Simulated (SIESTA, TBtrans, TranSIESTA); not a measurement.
# Transport through 11 atomic layers of AlAs(001), As-terminated, between Pt(100) leads (relaxed at zero bias, lead layers held), part 3 of 4

Which level of theory is enough for the transmission of 11 atomic layers of AlAs(001), As-terminated, between Pt(100) leads (relaxed at zero bias, lead layers held)? The current runs along the third cell vector; the first and last atoms are layers of the leads.

SIESTA 5.4.2, TranSIESTA 5.4.2 and TBtrans 5.4.2; PBE, numerical atomic orbitals (DZP), PseudoDojo norm-conserving files converted to PSML; other levels are named step by step (the session's first sound run).

So far, conductance (G₀): step 5 (transmission at zero bias) 0.0104. Also open channels of the lead: step 5 4.12.

## 6. Self-consistent junction, 0 V, case periodic cell

This step: PBE, numerical atomic orbitals (DZP), PseudoDojo norm-conserving files converted to PSML; periodic run of the junction (SIESTA 5.4.2).

Changed here: periodic cell. A periodic run needs no contour and no self-energies in its cycle; at zero bias it agrees with the open one where the leads screen well.

File DEV.fdf:

```
SystemLabel DEV
NumberOfAtoms 37
NumberOfSpecies 3
%block ChemicalSpeciesLabel
  1 78 Pt
  2 33 As
  3 13 Al
%endblock ChemicalSpeciesLabel
LatticeConstant 1.0 Ang
%block LatticeVectors
  3.970000 0.000000 0.000000
  0.000000 3.970000 0.000000
  0.000000 0.000000 41.855646
%endblock LatticeVectors
AtomicCoordinatesFormat Ang
%block AtomicCoordinatesAndAtomicSpecies
  0.000000 0.000000 0.992500 1
  1.985000 1.985000 0.992500 1
  1.985000 0.000000 2.977500 1
  0.000000 1.985000 2.977500 1
  0.000000 0.000000 4.962500 1
  1.985000 1.985000 4.962500 1
  1.985000 0.000000 6.947500 1
  0.000000 1.985000 6.947500 1
  0.000000 0.000000 8.964541 1
  1.985000 1.985000 8.893140 1
  1.985000 -0.000000 10.851988 1
  -0.000000 1.985000 11.038857 1
  -0.000000 0.000000 12.615401 2
  1.985000 -0.000000 14.092493 3
  1.985000 1.985000 15.546251 2
  0.000000 1.985000 17.014384 3
  -0.000000 -0.000000 18.475310 2
  1.985000 0.000000 19.935282 3
  1.985000 1.985000 21.395339 2
  -0.000000 1.985000 22.856265 3
  -0.000000 -0.000000 24.324502 2
  1.985000 0.000000 25.778440 3
  1.985000 1.985000 27.256482 2
  1.985000 -0.000000 29.023199 1
  -0.000000 1.985000 28.832977 1
  -0.000000 0.000000 30.982430 1
  1.985000 1.985000 30.910083 1
  1.985000 0.000000 32.914913 1
  -0.000000 1.985000 32.945488 1
  0.000000 0.000000 34.908146 1
  1.985000 1.985000 34.908146 1
  1.985000 0.000000 36.893146 1
  0.000000 1.985000 36.893146 1
  0.000000 0.000000 38.878146 1
  1.985000 1.985000 38.878146 1
  1.985000 0.000000 40.863146 1
  0.000000 1.985000 40.863146 1
%endblock AtomicCoordinatesAndAtomicSpecies
XC.Functional GGA
XC.Authors PBE
PAO.BasisSize DZP
PAO.EnergyShift 0.01 Ry
PAO.SplitNorm 0.15
Mesh.Cutoff 300 Ry
ElectronicTemperature 300 K
Spin non-polarized
MaxSCFIterations 200
SCF.MustConverge true
SCF.DM.Tolerance 0.0001
SCF.H.Tolerance 0.001 eV
SCF.Mixer.Method Pulay
SCF.Mixer.Weight 0.05
SCF.Mixer.History 10
WriteMullikenPop 1
%block kgrid.MonkhorstPack
  8 0 0 0.0
  0 8 0 0.0
  0 0 2 0.0
%endblock kgrid.MonkhorstPack
%block TS.Elecs
  Left
  Right
%endblock TS.Elecs
%block TS.Elec.Left
  HS ELEC.TSHS
  DM-init bulk
  chemical-potential Left
  semi-inf-direction -A3
  electrode-position 1
  bulk true
  Eta 0.0001 eV
  Out-of-core false
  tbt.Out-of-core false
%endblock TS.Elec.Left
%block TS.Elec.Right
  HS ELEC.TSHS
  DM-init bulk
  chemical-potential Right
  semi-inf-direction +A3
  electrode-position end -1
  bulk true
  Eta 0.0001 eV
  Out-of-core false
  tbt.Out-of-core false
%endblock TS.Elec.Right
%block TS.ChemPots
  Left
  Right
%endblock TS.ChemPots
%block TS.ChemPot.Left
  mu V/2
  contour.eq
    begin
      C-Left
      T-Left
    end
%endblock TS.ChemPot.Left
%block TS.Contour.C-Left
  part circle
  from -120.0 eV + V/2 to -10 kT + V/2
  points 40
  method g-legendre
%endblock TS.Contour.C-Left
%block TS.Contour.T-Left
  part tail
  from prev to inf
  points 10
  method g-fermi
%endblock TS.Contour.T-Left
%block TS.ChemPot.Right
  mu -V/2
  contour.eq
    begin
      C-Right
      T-Right
    end
%endblock TS.ChemPot.Right
%block TS.Contour.C-Right
  part circle
  from -120.0 eV - V/2 to -10 kT - V/2
  points 40
  method g-legendre
%endblock TS.Contour.C-Right
%block TS.Contour.T-Right
  part tail
  from prev to inf
  points 10
  method g-fermi
%endblock TS.Contour.T-Right
TS.Elecs.Neglect.Principal true
TS.Contours.Eq.Pole 2.5 eV
%block TS.Contours.nEq
  neq
%endblock TS.Contours.nEq
%block TS.Contour.nEq.neq
  part line
  from -|V|/2 - 5 kT to |V|/2 + 5 kT
  delta 0.02 eV
  method mid-rule
%endblock TS.Contour.nEq.neq
Diag.ParallelOverK true
SaveElectrostaticPotential true
DM.UseSaveDM true
SolutionMethod diagon
TS.HS.Save true
```

Run with:

```
$ OMP_NUM_THREADS=1 mpirun -n 4 siesta DEV.fdf > periodic.scf0.out
```

The program printed:

```text
[...]
initatomlists: Number of atoms, orbitals, and projectors:     37   667  1030
siesta: k-grid: Number of k-points = 77
Attempting to read DM from file... Failed...
InitMesh: MESH = 48 x 48 x 450 = 1036800
[...]
iscf     Eharris(eV)        E_KS(eV)     FreeEng(eV)     dDmax    Ef(eV) dHmax(eV)
[...]
scf:   41  -109993.418900  -109993.418909  -109993.537836  0.000041 -2.689561  0.002671
   scf:   42  -109993.418908  -109993.418909  -109993.537836  0.000029 -2.689507  0.001554
   scf:   43  -109993.418906  -109993.418907  -109993.537836  0.000007 -2.689530  0.001550
   scf:   44  -109993.418909  -109993.418908  -109993.537836  0.000011 -2.689517  0.000838
[...]
SCF Convergence by DM+H criterion
max |DM_out - DM_in|         :     0.0000114593
max |H_out - H_in|      (eV) :     0.0008382231
SCF cycle converged after 44 iterations
siesta:         Total = -109993.418908
siesta:         Fermi =      -2.689517
Job completed
```

Run time: 16 min. Hardware: 4 MPI ranks of Arm Neoverse V2, shared host; peak memory 1.6 GiB.

Counted from each run's Fermi level, the end layer's on-site energies lie 0.0021 eV from those of the bulk electrode, a small step on average.

## 7. Transmission at zero bias, case periodic cell

This step: PBE, numerical atomic orbitals (DZP), PseudoDojo norm-conserving files converted to PSML; Hamiltonian of the periodic cell between leads' self-energies (TBtrans 5.4.2).

File TBT.fdf:

```
TS.Voltage 0 eV
TBT.HS DEV.TSHS
%block TBT.k
  14 0 0 0.0
  0 14 0 0.0
  0 0 1 0.0
%endblock TBT.k
%block TBT.Contour.line
  from -0.62 eV to 0.62 eV
  delta 0.04 eV
  method mid-rule
%endblock TBT.Contour.line
TBT.T.Bulk true
TBT.DOS.Gf true
TBT.T.Eig 0
TBT.Elecs.Eta 0.0001 eV
%include DEV.fdf
```

Run with:

```
$ OMP_NUM_THREADS=1 mpirun -n 4 tbtrans TBT.fdf > periodic.tbt0.out
```

The program printed:

```text
[set-up: chosen lines alone; mixer, timer, moment and ruler lines and repeats of a warning are left out throughout]
                           *  WELCOME TO TBtrans  *
reinit: Reading from file TBT.fdf
reinit: System Label: DEV
tbt: Number of transport k-points = 100
tbt: Electronic temperature (reference)             =  300.0000 K
tbt: No applied bias
tbt:           >> Electrodes <<
tbt: >> Left
tbt:   Chemical shift                               =    0.000000 eV
tbt:   Electronic temperature                       =  300.000000 K
[...]
tbt:   Electronic temperature                       =  300.000000 K
tbt:   Electrode self-energy imaginary Eta          =  0.1000E-03 eV
ts:              >> TBtrans contour <<
 Left principal cell is perfect!
 Right principal cell is perfect!
Region (21): [A]-device
  [ 9 -- 29 ]
  [ 1 -- 8 ]
  [ 9 -- 14 ]
  [ 30 -- 37 ]
  [ 23 -- 29 ]
Region (4): [TRI] device region
tbt: [memory] sum of electrode and sparse: 14.833 MB
tbt: Estimated file size of DEV.TBT.nc: 7.933 MB
[...]
Currents (ensure entire Fermi function window):
Left -> Right, V [V] / I [A]:  0.00000     V /  0.00000     A
Left -> Right, V [V] / P [W]:  0.00000     V /  0.00000     W
```

Elapsed: 4.6 min, on 4 MPI ranks; peak memory 0.24 GiB.

One spin. Transmission against energy, zero at the Fermi level:

| energy (eV) | transmission |
| --- | --- |
| -0.600 | 0.00451 |
| -0.560 | 0.00403 |
| -0.480 | 0.00425 |
| -0.440 | 0.00459 |
| -0.360 | 0.00490 |
| -0.320 | 0.00548 |
| -0.240 | 0.00776 |
| -0.200 | 0.00620 |
| -0.160 | 0.00587 |
| -0.080 | 0.00574 |
| -0.040 | 0.00555 |
| 0.000 | 0.0190 |
| 0.040 | 0.00629 |
| 0.080 | 0.00700 |
| 0.160 | 0.0274 |
| 0.200 | 0.0106 |
| 0.240 | 0.0136 |
| 0.320 | 0.0128 |
| 0.360 | 0.0108 |
| 0.440 | 0.0101 |
| 0.480 | 0.0104 |
| 0.560 | 0.0110 |
| 0.600 | 0.0122 |

The conductance is 0.00990 G0, 4.5 % under that of the case PBE, DZP. That is a thermal mean; T at the Fermi level itself gives 0.0190 G0, and T(E) is not smooth near it. One point of the energy grid, at -0.00 eV, carries about 64 % of the thermally weighted sum, so the grid doesn't resolve T(E) there and the value is uncertain. Per area that is a resistance of 0.206 Ω µm².

## 8. The junction at zero bias, case basis SZP, periodic cell

This step: PBE, numerical atomic orbitals (SZP), PseudoDojo norm-conserving files converted to PSML; periodic run of the junction (SIESTA 5.4.2).

Changed here: basis SZP, periodic cell. A smaller basis is cheaper as a rule and a larger one more complete; the conductance shows what that is worth. The electrode was run again at this level first.

Changes to DEV.fdf since step 6:

```diff
@@ -56,3 +56,3 @@
 XC.Authors PBE
-PAO.BasisSize DZP
+PAO.BasisSize SZP
 PAO.EnergyShift 0.01 Ry
@@ -87,3 +87,3 @@
   Eta 0.0001 eV
-  Out-of-core false
+  Out-of-core true
   tbt.Out-of-core false
@@ -98,3 +98,3 @@
   Eta 0.0001 eV
-  Out-of-core false
+  Out-of-core true
   tbt.Out-of-core false
```

Run with:

```
$ OMP_NUM_THREADS=1 mpirun -n 4 siesta DEV.fdf > szp.scf0.out
```

The program printed:

```text
[...]
initatomlists: Number of atoms, orbitals, and projectors:     37   467  1030
siesta: k-grid: Number of k-points = 77
Attempting to read DM from file... Failed...
InitMesh: MESH = 48 x 48 x 450 = 1036800
[...]
iscf     Eharris(eV)        E_KS(eV)     FreeEng(eV)     dDmax    Ef(eV) dHmax(eV)
[...]
scf:   35  -109985.176583  -109985.176585  -109985.296334  0.000048 -2.784286  0.003805
   scf:   36  -109985.176585  -109985.176585  -109985.296334  0.000021 -2.784269  0.001297
   scf:   37  -109985.176582  -109985.176584  -109985.296335  0.000014 -2.784292  0.001039
   scf:   38  -109985.176581  -109985.176582  -109985.296335  0.000018 -2.784324  0.000465
[...]
SCF Convergence by DM+H criterion
max |DM_out - DM_in|         :     0.0000179087
max |H_out - H_in|      (eV) :     0.0004651066
SCF cycle converged after 38 iterations
siesta:         Total = -109985.176582
siesta:         Fermi =      -2.784324
Job completed
```

The job ended after 5.6 min (4 MPI ranks; peak memory 1.4 GiB).

Counted from each run's Fermi level, the end layer's on-site energies lie 0.0013 eV from those of the bulk electrode, a small step on average.

## 9. T(E) at 0 V, case basis SZP, periodic cell

This step: PBE, numerical atomic orbitals (SZP), PseudoDojo norm-conserving files converted to PSML; Hamiltonian of the periodic cell between leads' self-energies (TBtrans 5.4.2).

TBT.fdf is that of step 7.

Run with:

```
$ OMP_NUM_THREADS=1 mpirun -n 4 tbtrans TBT.fdf > szp.tbt0.out
```

The program printed:

```text
[set-up: chosen lines alone; mixer, timer, moment and ruler lines and repeats of a warning are left out throughout]
                           *  WELCOME TO TBtrans  *
reinit: Reading from file TBT.fdf
reinit: System Label: DEV
tbt: Number of transport k-points = 100
tbt: Electronic temperature (reference)             =  300.0000 K
tbt: No applied bias
tbt:           >> Electrodes <<
tbt: >> Left
tbt:   Chemical shift                               =    0.000000 eV
tbt:   Electronic temperature                       =  300.000000 K
[...]
tbt:   Electronic temperature                       =  300.000000 K
tbt:   Electrode self-energy imaginary Eta          =  0.1000E-03 eV
ts:              >> TBtrans contour <<
 Left principal cell is perfect!
 Right principal cell is perfect!
Region (21): [A]-device
  [ 9 -- 29 ]
  [ 1 -- 8 ]
  [ 9 -- 14 ]
  [ 30 -- 37 ]
  [ 23 -- 29 ]
Region (4): [TRI] device region
tbt: [memory] sum of electrode and sparse: 8.932 MB
tbt: Estimated file size of DEV.TBT.nc: 5.567 MB
[...]
Currents (ensure entire Fermi function window):
Left -> Right, V [V] / I [A]:  0.00000     V /  0.00000     A
Left -> Right, V [V] / P [W]:  0.00000     V /  0.00000     W
```

The job ended after 90 s (4 MPI ranks; peak memory 0.22 GiB).

One spin. The transmission by energy, zero at the Fermi level:

energy (eV), transmission and a bar from the least value:
```
   -0.600     0.0048 #
   -0.560     0.0041 
   -0.520     0.0044 
   -0.480     0.0044 
   -0.440     0.0047 #
   -0.400     0.0049 #
   -0.360     0.0049 #
   -0.320     0.0055 ##
   -0.280     0.0078 #####
   -0.240     0.0073 ####
   -0.200     0.0062 ###
   -0.160     0.0058 ##
   -0.120     0.0081 ######
   -0.080     0.0056 ##
   -0.040     0.0059 ###
    0.000     0.0214 ########################
    0.040     0.0057 ##
    0.080     0.0065 ###
    0.120     0.0063 ###
    0.160     0.0235 ###########################
    0.200     0.0085 ######
    0.240     0.0255 ##############################
    0.280     0.0109 ##########
    0.320     0.0107 #########
    0.360     0.0092 #######
    0.400     0.0088 #######
    0.440     0.0086 ######
    0.480     0.0087 ######
    0.520     0.0086 ######
    0.560     0.0089 #######
    0.600     0.0095 ########
```

The conductance is 0.0104 G0, within 0.5 % of that of the case PBE, DZP. That is a thermal mean; T at the Fermi level itself gives 0.0214 G0, and T(E) is not smooth near it. One point of the energy grid, at -0.00 eV, carries about 67 % of the thermally weighted sum, so the grid doesn't resolve T(E) there and the value is uncertain. Per area that is a resistance of 0.196 Ω µm².

## 10. Self-consistent junction, 0 V, case functional LDA, periodic cell

This step: LDA, numerical atomic orbitals (DZP), PseudoDojo norm-conserving files converted to PSML; periodic run of the junction (SIESTA 5.4.2).

Changed here: functional LDA, periodic cell. The functional moves the levels of the channel against the Fermi level. The electrode was run again at this level first.

Changes to DEV.fdf since step 8:

```diff
@@ -54,5 +54,5 @@
 %endblock AtomicCoordinatesAndAtomicSpecies
-XC.Functional GGA
-XC.Authors PBE
-PAO.BasisSize SZP
+XC.Functional LDA
+XC.Authors PW92
+PAO.BasisSize DZP
 PAO.EnergyShift 0.01 Ry
@@ -87,3 +87,3 @@
   Eta 0.0001 eV
-  Out-of-core true
+  Out-of-core false
   tbt.Out-of-core false
@@ -98,3 +98,3 @@
   Eta 0.0001 eV
-  Out-of-core true
+  Out-of-core false
   tbt.Out-of-core false
```

Run with:

```
$ OMP_NUM_THREADS=1 mpirun -n 4 siesta DEV.fdf > lda.scf0.out
```

The program printed:

```text
[...]
initatomlists: Number of atoms, orbitals, and projectors:     37   667  1030
siesta: k-grid: Number of k-points = 77
Attempting to read DM from file... Failed...
InitMesh: MESH = 48 x 48 x 450 = 1036800
[...]
iscf     Eharris(eV)        E_KS(eV)     FreeEng(eV)     dDmax    Ef(eV) dHmax(eV)
[...]
scf:   38  -110050.085326  -110050.085325  -110050.205943  0.000009 -3.003763  0.001690
   scf:   39  -110050.085328  -110050.085327  -110050.205943  0.000016 -3.003762  0.001480
   scf:   40  -110050.085323  -110050.085325  -110050.205943  0.000013 -3.003795  0.001251
   scf:   41  -110050.085323  -110050.085324  -110050.205943  0.000010 -3.003811  0.000483
[...]
SCF Convergence by DM+H criterion
max |DM_out - DM_in|         :     0.0000097847
max |H_out - H_in|      (eV) :     0.0004833830
SCF cycle converged after 41 iterations
siesta:         Total = -110050.085324
siesta:         Fermi =      -3.003811
Job completed
```

Elapsed: 15 min, on 4 MPI ranks; peak memory 1.6 GiB.

Counted from each run's Fermi level, the end layer's on-site energies lie 0.0020 eV from those of the bulk electrode, a small step on average. The largest force on an atom between the electrode layers is 0.44 eV/Å.

## 11. Transmission at zero bias, case functional LDA, periodic cell

This step: LDA, numerical atomic orbitals (DZP), PseudoDojo norm-conserving files converted to PSML; Hamiltonian of the periodic cell between leads' self-energies (TBtrans 5.4.2).

TBT.fdf is that of step 9.

Run with:

```
$ OMP_NUM_THREADS=1 mpirun -n 4 tbtrans TBT.fdf > lda.tbt0.out
```

The program printed:

```text
[set-up: chosen lines alone; mixer, timer, moment and ruler lines and repeats of a warning are left out throughout]
                           *  WELCOME TO TBtrans  *
reinit: Reading from file TBT.fdf
reinit: System Label: DEV
tbt: Number of transport k-points = 100
tbt: Electronic temperature (reference)             =  300.0000 K
tbt: No applied bias
tbt:           >> Electrodes <<
tbt: >> Left
tbt:   Chemical shift                               =    0.000000 eV
tbt:   Electronic temperature                       =  300.000000 K
[...]
tbt:   Electronic temperature                       =  300.000000 K
tbt:   Electrode self-energy imaginary Eta          =  0.1000E-03 eV
ts:              >> TBtrans contour <<
 Left principal cell is perfect!
 Right principal cell is perfect!
Region (21): [A]-device
  [ 9 -- 29 ]
  [ 1 -- 8 ]
  [ 9 -- 14 ]
  [ 30 -- 37 ]
  [ 23 -- 29 ]
Region (4): [TRI] device region
tbt: [memory] sum of electrode and sparse: 14.826 MB
tbt: Estimated file size of DEV.TBT.nc: 7.933 MB
[...]
Currents (ensure entire Fermi function window):
Left -> Right, V [V] / I [A]:  0.00000     V /  0.00000     A
Left -> Right, V [V] / P [W]:  0.00000     V /  0.00000     W
```

Run time: 4.6 min. Hardware: 4 MPI ranks; peak memory 0.24 GiB.

One spin. Transmission against energy, zero at the Fermi level:

energy (eV), transmission and a bar from the least value:
```
   -0.600     0.0053 #
   -0.560     0.0047 
   -0.520     0.0051 
   -0.480     0.0050 
   -0.440     0.0054 #
   -0.400     0.0059 #
   -0.360     0.0060 #
   -0.320     0.0065 ##
   -0.280     0.0082 ####
   -0.240     0.0094 ######
   -0.200     0.0076 ####
   -0.160     0.0072 ###
   -0.120     0.0078 ####
   -0.080     0.0068 ###
   -0.040     0.0067 ##
    0.000     0.0217 #####################
    0.040     0.0078 ####
    0.080     0.0088 #####
    0.120     0.0088 #####
    0.160     0.0292 ##############################
    0.200     0.0139 ###########
    0.240     0.0206 ####################
    0.280     0.0167 ###############
    0.320     0.0154 #############
    0.360     0.0131 ##########
    0.400     0.0128 ##########
    0.440     0.0127 ##########
    0.480     0.0128 ##########
    0.520     0.0132 ##########
    0.560     0.0143 ############
    0.600     0.0164 ##############
```

The conductance is 0.0117 G0, 13 % over that of the case PBE, DZP. That is a thermal mean; T at the Fermi level itself gives 0.0217 G0, and T(E) is not smooth near it. One point of the energy grid, at -0.00 eV, carries about 63 % of the thermally weighted sum, so the grid doesn't resolve T(E) there and the value is uncertain. Per area that is a resistance of 0.174 Ω µm².

## 12. Self-consistent junction, 0 V (run 2)

This step: PBE, numerical atomic orbitals (DZP), PseudoDojo norm-conserving files converted to PSML; periodic run of the junction (SIESTA 5.4.2).

 The transverse mesh named in this case acts in the transmission step alone.

Changes to DEV.fdf since step 10:

```diff
@@ -54,4 +54,4 @@
 %endblock AtomicCoordinatesAndAtomicSpecies
-XC.Functional LDA
-XC.Authors PW92
+XC.Functional GGA
+XC.Authors PBE
 PAO.BasisSize DZP
```

Run with:

```
$ OMP_NUM_THREADS=1 mpirun -n 4 siesta DEV.fdf > dense.scf0.out
```

The program printed:

```text
[...]
initatomlists: Number of atoms, orbitals, and projectors:     37   667  1030
siesta: k-grid: Number of k-points = 77
Attempting to read DM from file... Failed...
InitMesh: MESH = 48 x 48 x 450 = 1036800
[...]
iscf     Eharris(eV)        E_KS(eV)     FreeEng(eV)     dDmax    Ef(eV) dHmax(eV)
[...]
scf:   41  -109993.418900  -109993.418909  -109993.537836  0.000041 -2.689561  0.002671
   scf:   42  -109993.418908  -109993.418909  -109993.537836  0.000029 -2.689507  0.001554
   scf:   43  -109993.418906  -109993.418907  -109993.537836  0.000007 -2.689530  0.001550
   scf:   44  -109993.418909  -109993.418908  -109993.537836  0.000011 -2.689517  0.000838
[...]
SCF Convergence by DM+H criterion
max |DM_out - DM_in|         :     0.0000114593
max |H_out - H_in|      (eV) :     0.0008382231
SCF cycle converged after 44 iterations
siesta:         Total = -109993.418908
siesta:         Fermi =      -2.689517
Job completed
```

It took 16 min on 4 MPI ranks; peak memory 1.6 GiB.

Counted from each run's Fermi level, the end layer's on-site energies lie 0.0021 eV from those of the bulk electrode, a small step on average.

(Continued in part 4 of 4.)

[Logs are printed without paths, hosts, clocks, repeated set-up lines and the standing remarks that a program may print on its own settings, such as how far it seeks lower states.]

[Hosts, paths, dates, database ids (printed as entryN), source tags and the programs' standing remarks are cut or masked in the printed files.]

[The hand estimate by Mott's formula is printed only where it lies within 25 % of the full integral.]
